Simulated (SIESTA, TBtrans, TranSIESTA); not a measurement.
# Green-function transport: Bi chain with an O atom on top of one atom, part 3 of 5

Aim: the current through Bi chain with an O atom on top of one atom as the bias grows, with the potential solved under bias. The current runs along the third cell vector; the first and last atoms are layers of the leads.

SIESTA 5.4.2, TranSIESTA 5.4.2 and TBtrans 5.4.2; PBE, numerical atomic orbitals (DZP), PseudoDojo norm-conserving files converted to PSML; Green functions with half-infinite leads (the session's first sound run).

So far, transmission at the Fermi level: step 4 (T(E) at 0 V) 1.65. Also open channels of the lead: step 4 3.00.

## 6. Transmission and current under bias, case first run, bias 0.2 V

This step: PBE, numerical atomic orbitals (DZP), PseudoDojo norm-conserving files converted to PSML; open system by non-equilibrium Green functions (TBtrans 5.4.2).

The transmission is formed anew from the Hamiltonian under bias, and the current is its integral weighted by the difference of the leads' Fermi functions.

File TBT.fdf:

```
TS.Voltage 0.2 eV
%block TBT.k
  1 0 0 0.0
  0 1 0 0.0
  0 0 1 0.0
%endblock TBT.k
%block TBT.Contour.line
  from -2.0125 eV to 2.0125 eV
  delta 0.025 eV
  method mid-rule
%endblock TBT.Contour.line
TBT.T.Bulk true
TBT.DOS.Gf true
TBT.T.Eig 3
TBT.Elecs.Eta 0.0001 eV
TBT.DOS.A true
TBT.Current.Orb true
%include DEV.fdf
```

Command:

```sh
$ OMP_NUM_THREADS=1 mpirun -n 4 tbtrans TBT.fdf > main.tbt0.2.out
```

Output:

```text
[set-up: chosen lines alone; mixer, timer, moment and ruler lines and repeats of a warning are left out throughout]
                           *  WELCOME TO TBtrans  *
reinit: Reading from file TBT.fdf
reinit: System Label: DEV
tbt: Number of transport k-points = 1
tbt: Electronic temperature (reference)             =  300.0000 K
tbt: Voltage                                        =    0.2000 Volts
tbt:           >> Electrodes <<
tbt: >> Left
tbt:   Chemical shift                               =    0.100000 eV
tbt:   Electronic temperature                       =  300.000000 K
tbt:   Electrode self-energy imaginary Eta          =  0.1000E-03 eV
tbt: >> Right
tbt:   Chemical shift                               =   -0.100000 eV
tbt:   Electronic temperature                       =  300.000000 K
tbt:   Electrode self-energy imaginary Eta          =  0.1000E-03 eV
ts:              >> TBtrans contour <<
 Left principal cell is perfect!
 Right principal cell is perfect!
Region (6): [A]-device
  [ 4 -- 9 ]
  [ 1 -- 3 ]
  [ 4 -- 5 ]
  [ 10 -- 12 ]
  [ 8 -- 9 ]
Region (3): [TRI] device region
tbt: [memory] sum of electrode and sparse: 930.520 kB
tbt: Estimated file size of DEV.TBT.nc: 5.333 MB
[...]
Currents (ensure entire Fermi function window):
Left -> Right, V [V] / I [A]: 0.200000     V / 0.127232E-04 A
Left -> Right, V [V] / P [W]: 0.200000     V / -.124762E-05 W
```

The job ended after 1.5 s (4 MPI ranks of Arm Neoverse V1, shared host; peak memory 0.19 GiB).

Numbers from this step:

```
transmission at the Fermi level : 1.646
current                         : 2.54e-5 A, both spins
```

One spin; bias 0.2 V. Transmission against energy, zero at the mean Fermi level:

energy (eV), transmission and a bar:
```
   -2.000       0.09 #
   -1.900       0.03 
   -1.800       0.00 
   -1.700       0.03 
   -1.600       0.13 ##
   -1.500       0.39 ######
   -1.400       0.57 #########
   -1.300       0.81 #############
   -1.200       0.89 ###############
   -1.100       0.93 ###############
   -1.000       0.97 ################
   -0.900       1.01 #################
   -0.800       1.05 #################
   -0.700       1.10 ##################
   -0.600       1.16 ###################
   -0.500       1.24 ####################
   -0.400       1.33 ######################
   -0.300       1.42 #######################
   -0.200       1.50 #########################
   -0.100       1.58 ##########################
    0.000       1.65 ###########################
    0.100       1.70 ############################
    0.200       1.73 #############################
    0.300       1.76 #############################
    0.400       1.78 #############################
    0.500       1.80 ##############################
    0.600       1.81 ##############################
    0.700       1.81 ##############################
    0.800       1.82 ##############################
    0.900       1.82 ##############################
    0.975       1.82 ##############################
    1.000       1.82 ##############################
    1.100       1.82 ##############################
    1.200       1.81 ##############################
    1.300       1.80 ##############################
    1.400       1.79 #############################
    1.500       1.75 #############################
    1.600       1.67 ###########################
    1.700       0.98 ################
    1.800       0.98 ################
    1.900       0.98 ################
    2.000       0.98 ################
```

The current is 25.4 μA for both spins, so I/V is 1.64 G0. TBtrans prints one spin, half of that. By hand: Landauer's sum over the window from -0.1 to 0.1 eV: T at five even points is 1.58, 1.62, 1.65, 1.67, 1.70, Simpson's rule gives a mean of 1.64, and I ≈ 77.48 µS × 1.64 × 0.2 V = 25.5 μA, with sharp Fermi edges.

## 7. Self-consistent junction under bias, case first run, bias 0.4 V

This step: PBE, numerical atomic orbitals (DZP), PseudoDojo norm-conserving files converted to PSML; open system by non-equilibrium Green functions (TranSIESTA 5.4.2).

The bias moves on to 0.4 V from the last converged density.

File DEV.fdf:

```
SystemLabel DEV
NumberOfAtoms 12
NumberOfSpecies 2
%block ChemicalSpeciesLabel
  1 83 Bi
  2 8 O
%endblock ChemicalSpeciesLabel
LatticeConstant 1.0 Ang
%block LatticeVectors
  9.000000 0.000000 0.000000
  0.000000 9.000000 0.000000
  0.000000 0.000000 31.900000
%endblock LatticeVectors
AtomicCoordinatesFormat Ang
%block AtomicCoordinatesAndAtomicSpecies
  4.500000 4.500000 1.450000 1
  4.500000 4.500000 4.350000 1
  4.500000 4.500000 7.250000 1
  4.500000 4.500000 10.150000 1
  4.500000 4.500000 13.050000 1
  4.500000 4.500000 15.950000 1
  6.332200 4.500000 15.950000 2
  4.500000 4.500000 18.850000 1
  4.500000 4.500000 21.750000 1
  4.500000 4.500000 24.650000 1
  4.500000 4.500000 27.550000 1
  4.500000 4.500000 30.450000 1
%endblock AtomicCoordinatesAndAtomicSpecies
XC.Functional GGA
XC.Authors PBE
PAO.BasisSize DZP
PAO.EnergyShift 0.01 Ry
PAO.SplitNorm 0.15
Mesh.Cutoff 300 Ry
ElectronicTemperature 300 K
Spin non-polarized
MaxSCFIterations 120
SCF.MustConverge true
SCF.DM.Tolerance 0.002
SCF.H.Tolerance 0.03 eV
TS.SCF.DM.Tolerance 0.0001
TS.SCF.H.Tolerance 3.675e-04 Ry
SCF.Mixer.Method Pulay
SCF.Mixer.Weight 0.1
SCF.Mixer.History 4
WriteMullikenPop 1
%block kgrid.MonkhorstPack
  1 0 0 0.0
  0 1 0 0.0
  0 0 5 0.0
%endblock kgrid.MonkhorstPack
%block TS.Elecs
  Left
  Right
%endblock TS.Elecs
%block TS.Elec.Left
  HS ELEC.TSHS
  DM-init bulk
  chemical-potential Left
  semi-inf-direction -A3
  electrode-position 1
  bulk true
  Eta 0.0001 eV
  Out-of-core true
  tbt.Out-of-core false
%endblock TS.Elec.Left
%block TS.Elec.Right
  HS ELEC.TSHS
  DM-init bulk
  chemical-potential Right
  semi-inf-direction +A3
  electrode-position end -1
  bulk true
  Eta 0.0001 eV
  Out-of-core true
  tbt.Out-of-core false
%endblock TS.Elec.Right
%block TS.ChemPots
  Left
  Right
%endblock TS.ChemPots
%block TS.ChemPot.Left
  mu V/2
  contour.eq
    begin
      C-Left
      T-Left
    end
%endblock TS.ChemPot.Left
%block TS.Contour.C-Left
  part circle
  from -50.0 eV + V/2 to -10 kT + V/2
  points 25
  method g-legendre
%endblock TS.Contour.C-Left
%block TS.Contour.T-Left
  part tail
  from prev to inf
  points 10
  method g-fermi
%endblock TS.Contour.T-Left
%block TS.ChemPot.Right
  mu -V/2
  contour.eq
    begin
      C-Right
      T-Right
    end
%endblock TS.ChemPot.Right
%block TS.Contour.C-Right
  part circle
  from -50.0 eV - V/2 to -10 kT - V/2
  points 25
  method g-legendre
%endblock TS.Contour.C-Right
%block TS.Contour.T-Right
  part tail
  from prev to inf
  points 10
  method g-fermi
%endblock TS.Contour.T-Right
TS.Elecs.Neglect.Principal true
TS.Contours.Eq.Pole 2.5 eV
%block TS.Contours.nEq
  neq
%endblock TS.Contours.nEq
%block TS.Contour.nEq.neq
  part line
  from -|V|/2 - 5 kT to |V|/2 + 5 kT
  delta 0.02 eV
  method mid-rule
%endblock TS.Contour.nEq.neq
SaveElectrostaticPotential true
DM.UseSaveDM true
SolutionMethod transiesta
TS.Voltage 0.4 eV
TS.SCF.dQ.Converge false
TS.Contours.nEq.Eta 0.005 eV
```

Command:

```sh
$ OMP_NUM_THREADS=1 mpirun -n 4 siesta DEV.fdf > main.scf0.4.out
```

Output:

```text
[...]
initatomlists: Number of atoms, orbitals, and projectors:     12   211   211
siesta: k-grid: Number of k-points = 3
ts: Voltage                                         =    0.4000 Volts
Attempting to read DM, EDM from TSDE file... Succeeded...
InitMesh: MESH = 96 x 96 x 360 = 3317760
[...]
iscf     Eharris(eV)        E_KS(eV)     FreeEng(eV)     dDmax    Ef(eV) dHmax(eV)
[...]
ts-scf:    8   -28868.607062   -28868.606812   -28868.606812  0.000286 -4.096180  0.005654
ts-q:    80.158    44.115     0.870    44.115     0.853 -0.381E-02
[...]
ts-q:    80.158    44.115     0.870    44.115     0.853 -0.386E-02
ts-scf:   11   -28868.607891   -28868.607591   -28868.607591  0.000037 -4.096180  0.000515
[...]
SCF Convergence by DM+H criterion
max |DM_out - DM_in|         :     0.0000374896
max |H_out - H_in|      (eV) :     0.0005152407
     Q(TS) - Q(dev)          :    -0.0038648385
SCF cycle converged after 11 iterations
Total charge                  [Q]  :    170.99614
Excess charge                [dQ]  : -3.86484E-03
siesta:         Total =  -24979.562161
siesta:         Fermi =      -4.096180
dhscf: Vacuum level (max, mean) =    0.899143    0.060873 eV
Job completed
```

Wall time 14 s (4 MPI ranks); peak memory 1.1 GiB.

Electrostatic, mean over the points within 1.5 Å of the atoms' projections. The potential energy less that at 0 V, bias 0.4 V by z:

z (Å), potential energy less that at 0 V, bias 0.4 V (eV) and a bar from the least value:
```
        0      0.200 ##############################
        2      0.192 #############################
        4      0.186 #############################
        6      0.184 #############################
        8      0.193 #############################
       10      0.119 ########################
       12      0.094 ######################
       14      0.112 #######################
       16     -0.006 ##############
       18     -0.119 ######
       20     -0.092 ########
       22     -0.112 ######
       24     -0.197 
       26     -0.186 #
       28     -0.188 #
       30     -0.194
```

The open region is not held to a fixed charge; it ends 0.0039 electron under neutrality, which is small. Over a third of the bias falls in the electrode layers or within 2 Å of them; a longer scattering region was not tried.

## 8. Transmission and current under bias, case first run, bias 0.4 V

This step: PBE, numerical atomic orbitals (DZP), PseudoDojo norm-conserving files converted to PSML; open system by non-equilibrium Green functions (TBtrans 5.4.2).

Edit TBT.fdf of step 6 so:

```diff
@@ -1,2 +1,2 @@
-TS.Voltage 0.2 eV
+TS.Voltage 0.4 eV
 %block TBT.k
```

Command:

```sh
$ OMP_NUM_THREADS=1 mpirun -n 4 tbtrans TBT.fdf > main.tbt0.4.out
```

Output:

```text
[set-up: chosen lines alone; mixer, timer, moment and ruler lines and repeats of a warning are left out throughout]
                           *  WELCOME TO TBtrans  *
reinit: Reading from file TBT.fdf
reinit: System Label: DEV
tbt: Number of transport k-points = 1
tbt: Electronic temperature (reference)             =  300.0000 K
tbt: Voltage                                        =    0.4000 Volts
tbt:           >> Electrodes <<
tbt: >> Left
tbt:   Chemical shift                               =    0.200000 eV
tbt:   Electronic temperature                       =  300.000000 K
[...]
tbt:   Chemical shift                               =   -0.200000 eV
tbt:   Electronic temperature                       =  300.000000 K
tbt:   Electrode self-energy imaginary Eta          =  0.1000E-03 eV
ts:              >> TBtrans contour <<
 Left principal cell is perfect!
 Right principal cell is perfect!
Region (6): [A]-device
  [ 4 -- 9 ]
  [ 1 -- 3 ]
  [ 4 -- 5 ]
  [ 10 -- 12 ]
  [ 8 -- 9 ]
Region (3): [TRI] device region
tbt: [memory] sum of electrode and sparse: 930.520 kB
tbt: Estimated file size of DEV.TBT.nc: 5.333 MB
[...]
Currents (ensure entire Fermi function window):
Left -> Right, V [V] / I [A]: 0.400000     V / 0.252528E-04 A
Left -> Right, V [V] / P [W]: 0.400000     V / -.490275E-05 W
```

Wall time 1.5 s (4 MPI ranks); peak memory 0.2 GiB.

One spin; bias 0.4 V. Table of transmission by energy, zero at the mean Fermi level:

energy (eV), transmission and a bar:
```
   -2.000       0.08 #
   -1.800       0.00 
   -1.600       0.23 ####
   -1.400       0.57 #########
   -1.200       0.91 ###############
   -1.000       0.98 ################
   -0.800       1.06 #################
   -0.600       1.16 ###################
   -0.400       1.31 ######################
   -0.200       1.49 ########################
    0.000       1.64 ###########################
    0.200       1.74 #############################
    0.400       1.79 #############################
    0.600       1.81 ##############################
    0.800       1.83 ##############################
    0.900       1.83 ##############################
    1.000       1.83 ##############################
    1.200       1.81 ##############################
    1.400       1.75 #############################
    1.600       0.98 ################
    1.800       0.98 ################
    2.000       0.98 ################
```

The current is 50.5 μA for both spins, so I/V is 1.63 G0. TBtrans prints one spin, half of that.

## 9. The open system under bias, case first run, bias 0.6 V

This step: PBE, numerical atomic orbitals (DZP), PseudoDojo norm-conserving files converted to PSML; open system by non-equilibrium Green functions (TranSIESTA 5.4.2).

The bias moves on to 0.6 V from the last converged density.

Edit DEV.fdf of step 7 so:

```diff
@@ -135,3 +135,3 @@
 SolutionMethod transiesta
-TS.Voltage 0.4 eV
+TS.Voltage 0.6 eV
 TS.SCF.dQ.Converge false
```

Command:

```sh
$ OMP_NUM_THREADS=1 mpirun -n 4 siesta DEV.fdf > main.scf0.6.out
```

Output:

```text
[...]
initatomlists: Number of atoms, orbitals, and projectors:     12   211   211
siesta: k-grid: Number of k-points = 3
ts: Voltage                                         =    0.6000 Volts
Attempting to read DM, EDM from TSDE file... Succeeded...
InitMesh: MESH = 96 x 96 x 360 = 3317760
[...]
iscf     Eharris(eV)        E_KS(eV)     FreeEng(eV)     dDmax    Ef(eV) dHmax(eV)
[...]
ts-scf:    8   -28868.511974   -28868.511925   -28868.511925  0.000291 -4.096180  0.005963
ts-q:    80.162    44.115     0.871    44.115     0.847 -0.442E-02
[...]
ts-q:    80.162    44.115     0.872    44.115     0.847 -0.445E-02
ts-scf:   11   -28868.513684   -28868.513252   -28868.513252  0.000041 -4.096180  0.000653
[...]
SCF Convergence by DM+H criterion
max |DM_out - DM_in|         :     0.0000408406
max |H_out - H_in|      (eV) :     0.0006530265
     Q(TS) - Q(dev)          :    -0.0044470106
SCF cycle converged after 11 iterations
Total charge                  [Q]  :    170.99555
Excess charge                [dQ]  : -4.44701E-03
siesta:         Total =  -24979.467822
siesta:         Fermi =      -4.096180
dhscf: Vacuum level (max, mean) =    0.914490    0.060332 eV
Job completed
```

The job ended after 14 s (4 MPI ranks; peak memory 1.1 GiB).

Electrostatic, mean over the points within 1.5 Å of the atoms' projections. The potential energy less that at 0 V, bias 0.6 V by z:

| z (Å) | potential energy less that at 0 V, bias 0.6 V (eV) |
| --- | --- |
| 0 | 0.300 |
| 1 | 0.294 |
| 2 | 0.289 |
| 3 | 0.283 |
| 4 | 0.279 |
| 5 | 0.276 |
| 6 | 0.276 |
| 7 | 0.284 |
| 8 | 0.288 |
| 9 | 0.235 |
| 10 | 0.183 |
| 11 | 0.126 |
| 12 | 0.141 |
| 13 | 0.208 |
| 14 | 0.167 |
| 15 | 0.0607 |
| 16 | -0.0127 |
| 17 | -0.0885 |
| 18 | -0.183 |
| 19 | -0.211 |
| 20 | -0.143 |
| 21 | -0.125 |
| 22 | -0.168 |
| 23 | -0.242 |
| 24 | -0.298 |
| 25 | -0.288 |
| 26 | -0.280 |
| 27 | -0.279 |
| 28 | -0.282 |
| 29 | -0.286 |
| 30 | -0.291 |
| 31 | -0.297 |

The open region is not held to a fixed charge; it ends 0.0044 electron under neutrality, which is small. Over a third of the bias falls in the electrode layers or within 2 Å of them; a longer scattering region was not tried.

## 10. Transmission and current under bias, case first run, bias 0.6 V

This step: PBE, numerical atomic orbitals (DZP), PseudoDojo norm-conserving files converted to PSML; open system by non-equilibrium Green functions (TBtrans 5.4.2).

Edit TBT.fdf of step 8 so:

```diff
@@ -1,2 +1,2 @@
-TS.Voltage 0.4 eV
+TS.Voltage 0.6 eV
 %block TBT.k
```

Command:

```sh
$ OMP_NUM_THREADS=1 mpirun -n 4 tbtrans TBT.fdf > main.tbt0.6.out
```

Output:

```text
[set-up: chosen lines alone; mixer, timer, moment and ruler lines and repeats of a warning are left out throughout]
                           *  WELCOME TO TBtrans  *
reinit: Reading from file TBT.fdf
reinit: System Label: DEV
tbt: Number of transport k-points = 1
tbt: Electronic temperature (reference)             =  300.0000 K
tbt: Voltage                                        =    0.6000 Volts
tbt:           >> Electrodes <<
tbt: >> Left
tbt:   Chemical shift                               =    0.300000 eV
tbt:   Electronic temperature                       =  300.000000 K
[...]
tbt:   Chemical shift                               =   -0.300000 eV
tbt:   Electronic temperature                       =  300.000000 K
tbt:   Electrode self-energy imaginary Eta          =  0.1000E-03 eV
ts:              >> TBtrans contour <<
 Left principal cell is perfect!
 Right principal cell is perfect!
Region (6): [A]-device
  [ 4 -- 9 ]
  [ 1 -- 3 ]
  [ 4 -- 5 ]
  [ 10 -- 12 ]
  [ 8 -- 9 ]
Region (3): [TRI] device region
tbt: [memory] sum of electrode and sparse: 930.520 kB
tbt: Estimated file size of DEV.TBT.nc: 5.333 MB
[...]
Currents (ensure entire Fermi function window):
Left -> Right, V [V] / I [A]: 0.600000     V / 0.374162E-04 A
Left -> Right, V [V] / P [W]: 0.600000     V / -.107307E-04 W
```

Elapsed: 1.5 s, on 4 MPI ranks; peak memory 0.2 GiB.

One spin; bias 0.6 V. Table of transmission by energy, zero at the mean Fermi level:

| energy (eV) | transmission |
| --- | --- |
| -2.000 | 0.0726 |
| -1.900 | 0.0187 |
| -1.800 | 8.0e-4 |
| -1.700 | 0.117 |
| -1.600 | 0.283 |
| -1.500 | 0.442 |
| -1.400 | 0.581 |
| -1.300 | 0.693 |
| -1.200 | 0.784 |
| -1.100 | 1.00 |
| -1.000 | 1.01 |
| -0.900 | 1.03 |
| -0.800 | 1.06 |
| -0.700 | 1.11 |
| -0.600 | 1.16 |
| -0.500 | 1.22 |
| -0.400 | 1.30 |
| -0.300 | 1.38 |
| -0.200 | 1.47 |
| -0.100 | 1.55 |
| 0.000 | 1.63 |
| 0.100 | 1.69 |
| 0.200 | 1.74 |
| 0.300 | 1.77 |
| 0.400 | 1.80 |
| 0.500 | 1.81 |
| 0.600 | 1.83 |
| 0.700 | 1.83 |
| 0.800 | 1.84 |
| 0.825 | 1.84 |
| 0.900 | 1.84 |
| 1.000 | 1.83 |
| 1.100 | 1.82 |
| 1.200 | 1.79 |
| 1.300 | 1.75 |
| 1.400 | 1.64 |
| 1.500 | 0.980 |
| 1.600 | 0.980 |
| 1.700 | 0.981 |
| 1.800 | 0.981 |
| 1.900 | 0.981 |
| 2.000 | 0.981 |

The current is 74.8 μA for both spins, so I/V is 1.61 G0. TBtrans prints one spin, half of that.

## 11. Transmission and current under bias, case first run, bias 0.8 V

The self-consistent run for this step, of the same form as before, is left out; it ended after 13 cycles with 0.0053 electron out of balance.

Edit TBT.fdf of step 10 so:

```diff
@@ -1,2 +1,2 @@
-TS.Voltage 0.6 eV
+TS.Voltage 0.8 eV
 %block TBT.k
```

Command:

```sh
$ OMP_NUM_THREADS=1 mpirun -n 4 tbtrans TBT.fdf > main.tbt0.8.out
```

Output:

```text
[set-up: chosen lines alone; mixer, timer, moment and ruler lines and repeats of a warning are left out throughout]
                           *  WELCOME TO TBtrans  *
reinit: Reading from file TBT.fdf
reinit: System Label: DEV
tbt: Number of transport k-points = 1
tbt: Electronic temperature (reference)             =  300.0000 K
tbt: Voltage                                        =    0.8000 Volts
tbt:           >> Electrodes <<
tbt: >> Left
tbt:   Chemical shift                               =    0.400000 eV
tbt:   Electronic temperature                       =  300.000000 K
[...]
tbt:   Chemical shift                               =   -0.400000 eV
tbt:   Electronic temperature                       =  300.000000 K
tbt:   Electrode self-energy imaginary Eta          =  0.1000E-03 eV
ts:              >> TBtrans contour <<
 Left principal cell is perfect!
 Right principal cell is perfect!
Region (6): [A]-device
  [ 4 -- 9 ]
  [ 1 -- 3 ]
  [ 4 -- 5 ]
  [ 10 -- 12 ]
  [ 8 -- 9 ]
Region (3): [TRI] device region
tbt: [memory] sum of electrode and sparse: 930.520 kB
tbt: Estimated file size of DEV.TBT.nc: 5.333 MB
[...]
Currents (ensure entire Fermi function window):
Left -> Right, V [V] / I [A]: 0.800000     V / 0.491076E-04 A
Left -> Right, V [V] / P [W]: 0.800000     V / -.184401E-04 W
```

The job ended after 1.5 s (4 MPI ranks; peak memory 0.2 GiB).

One spin; bias 0.8 V. The transmission by energy, zero at the mean Fermi level:

| energy (eV) | transmission |
| --- | --- |
| -2.000 | 0.0613 |
| -1.800 | 0.0579 |
| -1.600 | 0.322 |
| -1.400 | 0.603 |
| -1.200 | 0.787 |
| -1.000 | 1.09 |
| -0.800 | 1.08 |
| -0.600 | 1.15 |
| -0.400 | 1.28 |
| -0.200 | 1.44 |
| 0.000 | 1.61 |
| 0.200 | 1.74 |
| 0.400 | 1.81 |
| 0.600 | 1.84 |
| 0.800 | 1.85 |
| 1.000 | 1.84 |
| 1.200 | 1.76 |
| 1.400 | 0.979 |
| 1.600 | 0.981 |
| 1.800 | 0.981 |
| 2.000 | 0.982 |

The current is 98.2 μA for both spins, so I/V is 1.58 G0. TBtrans prints one spin, half of that. By hand: Landauer's sum over the window from -0.4 to 0.4 eV: T at five even points is 1.28, 1.44, 1.61, 1.74, 1.81, Simpson's rule gives a mean of 1.59, and I ≈ 77.48 µS × 1.59 × 0.8 V = 98.3 μA, with sharp Fermi edges.

[end of part 3 of 5]

[Logs are printed without paths, hosts, clocks, repeated set-up lines and the standing remarks that a program may print on its own settings, such as how far it seeks lower states.]

[Hosts, paths, dates, database ids (printed as entryN), source tags and the programs' standing remarks are cut or masked in the printed files.]

[The hand estimate by Mott's formula is printed only where it lies within 25 % of the full integral.]
